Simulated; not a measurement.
# What other settings do to the phonons of VSe2 monolayer (1T)

Aim: a phonon run on VSe2 monolayer (1T) at the usual settings, then tests of other inputs against it.

Main program and level: unnamed code; DFT PBEsol, scalar-relativistic, plane waves, PAW.

Report form: the programs' logs are mostly left out.

## Step 1: The structure

The cell holds 3 atoms: 1 V and 2 Se. Cell: a = 3.263 Å, b = 3.263 Å, c = 29.927 Å, α = 90.0°, β = 90.0°, γ = 120.0°. Vacuum lies along c.

## Step 2: Zone-centre response

The cell comes from relaxations at this level that are not shown. The zone centre comes first: it holds the modes that light can see, as far as symmetry allows. No field response is asked, since the mesh shows no gap.

File input.yaml:

```yaml
crystal:
  lattice:
    - [3.2634690974, 0.0, 0.0]
    - [-1.6317345487, 2.8262471428, 0.0]
    - [0.0, 0.0, 29.9272]
  atoms:
    - { symbol: V, position: [0.0, 0.0, 0.3341441899], spin: 0.38 }
    - { symbol: Se, position: [0.3333333333, 0.6666666667, 0.3868875202] }
    - { symbol: Se, position: [0.6666666667, 0.3333333333, 0.2814008596] }
  periodic: [true, true, false]
kpoints:
  mp_grid: { grid: [18, 18, 1] }
hamiltonian:
  xc: pbesol
scf:
  occupations: { method: gaussian, width: 0.15 }
output:
  eigenvalues: true
  populations: true
magnetization:
  spin_polarized: true
phonons:
  method: dfpt
```

Started as:

```
$ dft run input.yaml --threads 8 --pin off --max-ram 14336MiB --backend cpu --events-out ev --progress --plain --runs-dir out
```

Run time: 1.9 min. Hardware: 8 threads of Arm Neoverse V2, shared host; peak memory 3.6 GiB; 15 min of CPU time.

This step gave:

```yaml
magnetization: 0.3786 μB
absolute_magnetization: 0.4817 μB
site_moments: 0.3487, -0.01614, -0.01614 μB
gap_on_the_k_mesh: 0 eV
sum_rule_residual_before_enforcement: 4.09e-5 eV/Å²
point_group: -3m
area_per_atom: 3.074 Å²
highest_optical_mode_at_the_zone_centre_no_lo_to_term: 367.3 cm⁻¹
lowest_optical_zone_centre_mode: 144.6 cm⁻¹
```

Patterns of degenerate modes are one choice out of their space. Modes at Γ, with each element's share of the kinetic energy:

```
mode  frequency (cm⁻¹)  symmetry  V %  Se %
   1               0.0  acoustic   24    76
   2               0.0  acoustic   24    76
   3               0.0  acoustic   24    76
   4             144.6        Eg    0   100
   5             144.6        Eg    0   100
   6             212.4        Eu   76    24
   7             212.4        Eu   76    24
   8             212.7       A1g    0   100
   9             367.3       A2u   76    24
```

Displacements in mode 5 (144.6 cm⁻¹), the largest set to 1:
```
V1   0.00  0.00  0.00
Se2  1.00  0.00  0.00
Se3 -1.00  0.00  0.00
```

Displacements in mode 9 (367.3 cm⁻¹), the largest set to 1:
```
V1   0.00  0.00  1.00
Se2  0.00  0.00 -0.32
Se3  0.00  0.00 -0.32
```

Before it was imposed, the acoustic sum rule was missed by 4.1e-5 eV/Å². Small misses are needed for a sound result but don't prove that mesh and cutoff are converged. The lowest optical mode is real, 145 cm⁻¹.

## Step 3: Phonons on a q mesh

Stability and thermal properties need the whole zone. Linear response on a 4×4×1 q mesh gives force constants as far as a supercell of that size would.

Changes to input.yaml since step 2:

```diff
@@ -11,3 +11,3 @@
 kpoints:
-  mp_grid: { grid: [18, 18, 1] }
+  mp_grid: { grid: [20, 20, 1] }
 hamiltonian:
@@ -23 +23,10 @@
   method: dfpt
+  qmesh: [4, 4, 1]
+  temperatures: { t_max: 1000, t_step: 50 }
+  qpath:
+    path:
+      - [0.0, 0.0, 0.0]
+      - [0.5, 0.0, 0.0]
+      - [0.33333333, 0.33333333, 0.0]
+      - [0.0, 0.0, 0.0]
+    npoints: 10
```

It took 16 min on 8 threads; peak memory 9.3 GiB.

Numbers from this step:

```yaml
magnetization: 0.3739 μB
absolute_magnetization: 0.4770 μB
site_moments: 0.3450, -0.01617, -0.01617 μB
sum_rule_residual_before_enforcement: 1.70e-5 eV/Å²
lowest_frequency_on_the_path: 0 cm⁻¹
highest_frequency_on_the_path_or_at_a_solved_wavevector: 367.2 cm⁻¹
mean_frequency: 169.8 cm⁻¹
highest_optical_mode_at_the_zone_centre_no_lo_to_term: 367.2 cm⁻¹
lowest_optical_zone_centre_mode: 144.3 cm⁻¹
lowest_mode_on_the_q_mesh_acoustic_modes_at_gamma_apart: 17 cm⁻¹
zero_point_energy_per_atom: 31.56 meV
heat_capacity_at_300_k: 23.37 J/(mol atoms K)
vibrational_entropy_at_300_k: 34.64 J/(mol atoms K)
```

Frequencies (cm⁻¹) solved at each irreducible wavevector; negative means imaginary. Frequencies by wavevector, by row:

```
q in reciprocal lattice units  star  mode 1  mode 2  mode 3  mode 4  mode 5  mode 6  mode 7  mode 8  mode 9
                        0 0 0     1       0       0       0   144.3   144.3   212.7   212.8   212.8   367.2
                     0 0.25 0     6      17      58    63.7   147.8     170   170.5   176.6   235.4   333.5
                     0 -0.5 0     3   119.3   124.2   136.4   157.8   171.5   187.2   205.7   250.8   304.8
                  0.25 0.25 0     6      91     110   120.3   173.4   175.1   195.5   219.5   263.4   283.4
```

Symmetry leaves 4 wavevectors to solve. The lowest mode among them, the acoustic zeros apart, lies at q = (0, 0.25, 0) and is real, 17.0 cm⁻¹.

## Step 4: Test: looser force threshold

The change under test: looser force threshold. Small displacements give small forces, which a loose threshold can swamp. Against the base run the input also has finite displacements, to which this key belongs, in place of linear response, in the unit cell, a 18×18×1 k mesh and a cap on SCF iterations.

input.yaml, the sections that differ from step 3:

```yaml
kpoints:
  mp_grid: { grid: [18, 18, 1] }
scf:
  occupations: { method: gaussian, width: 0.15 }
  max_iter: 100
output:
  eigenvalues: true
phonons:
  method: fd
  supercell: [1, 1, 1]
  dr2_threshold: 0.0001
  amplitude: 0.002
# crystal, hamiltonian, magnetization: as in step 3
```

Elapsed: 31 s, on 8 threads; peak memory 1.6 GiB; 3.9 min of CPU time.

The run finished. A setting was moved off its sound value on purpose, so it serves as a test and not as the result.

The fault put into the input: a force threshold too loose for the displacement.

## Step 5: Test: coarser exchange-correlation grid

The change under test: coarser exchange-correlation grid. A coarse grid for exchange and correlation breaks translation symmetry slightly, which shows in the acoustic modes. Against the base run the input also has a 2×2×1 q mesh and a 18×18×1 k mesh.

input.yaml, the sections that differ from step 4:

```yaml
scf:
  occupations: { method: gaussian, width: 0.15 }
output:
  eigenvalues: true
  populations: true
phonons:
  method: dfpt
  qmesh: [2, 2, 1]
  temperatures: { t_max: 1000, t_step: 50 }
  qpath:
    path:
      - [0.0, 0.0, 0.0]
      - [0.5, 0.0, 0.0]
      - [0.33333333, 0.33333333, 0.0]
      - [0.0, 0.0, 0.0]
    npoints: 10
basis:
  xc_grid: 1
# crystal, kpoints, hamiltonian, magnetization: as in step 4
```

Run time: 4 min. Hardware: 8 threads; peak memory 4.7 GiB.

The run was cut off at the time limit after its SCF cycle had converged; no result of it is taken.

The program's message: “Warning: render”

## Step 6: Test: listed wavevectors

The change under test: listed wavevectors. Wavevectors can be solved one by one, with no interpolation. Against the base run the input also has a 18×18×1 k mesh.

Changes to input.yaml since step 5:

```diff
@@ -23,12 +23,2 @@
   method: dfpt
-  qmesh: [2, 2, 1]
-  temperatures: { t_max: 1000, t_step: 50 }
-  qpath:
-    path:
-      - [0.0, 0.0, 0.0]
-      - [0.5, 0.0, 0.0]
-      - [0.33333333, 0.33333333, 0.0]
-      - [0.0, 0.0, 0.0]
-    npoints: 10
-basis:
-  xc_grid: 1
+  qpoints: [[0.5, 0, 0], [0.5, 0.5, 0], [0.25, 0, 0]]
```

Run time: 21 s. Hardware: 8 threads; peak memory 2.1 GiB.

The run ended with an error after its SCF cycle had converged; no result of it is taken.

The program's message: “the 18x18x1 k mesh cannot serve 1 of the 3 requested q, among them q = (0.25, 0, 0) of phonons.qpoints (the mesh's divisions times q: (4.5, 0, 0)), which it misses, and this state has partly filled ba …”

## Step 7: Outcome

| Property | Result |
| --- | --- |
| highest optical mode at the zone centre (no LO-TO term), base | 367 cm⁻¹ |
| lowest optical zone-centre mode, base | 144 cm⁻¹ |

**Reading.** With finite displacements and looser force threshold in place of linear response, the modes at Γ move by up to 6.5 cm⁻¹, and the result is not to be trusted. With coarser exchange-correlation grid the run was stopped at its time limit after 240 s, which says nothing on the setting. With listed wavevectors the run ended with an error. The ferromagnetic order comes from parallel starting moments and need not be the ground state. With no gap, or one that is small against the smearing, the frequencies hang on the k mesh and the smearing, most of all near Kohn anomalies. In a sheet or slab the interpolated bending branch near Γ is rough, since the rotational sum rule isn't imposed. A phonon run warned that its eigensolver left some bands unconverged in a pass. The starting cell was built on a prototype and not taken from a measurement. These are harmonic frequencies at zero temperature: anharmonic shifts, linewidths and thermal expansion are left out.

[Logs are printed without paths, hosts, clocks, repeated set-up lines and the standing remarks that a program may print on its own settings, such as how far it seeks lower states.]

[Hosts, paths, dates, database ids (printed as entryN), source tags and the programs' standing remarks are cut or masked in the printed files.]
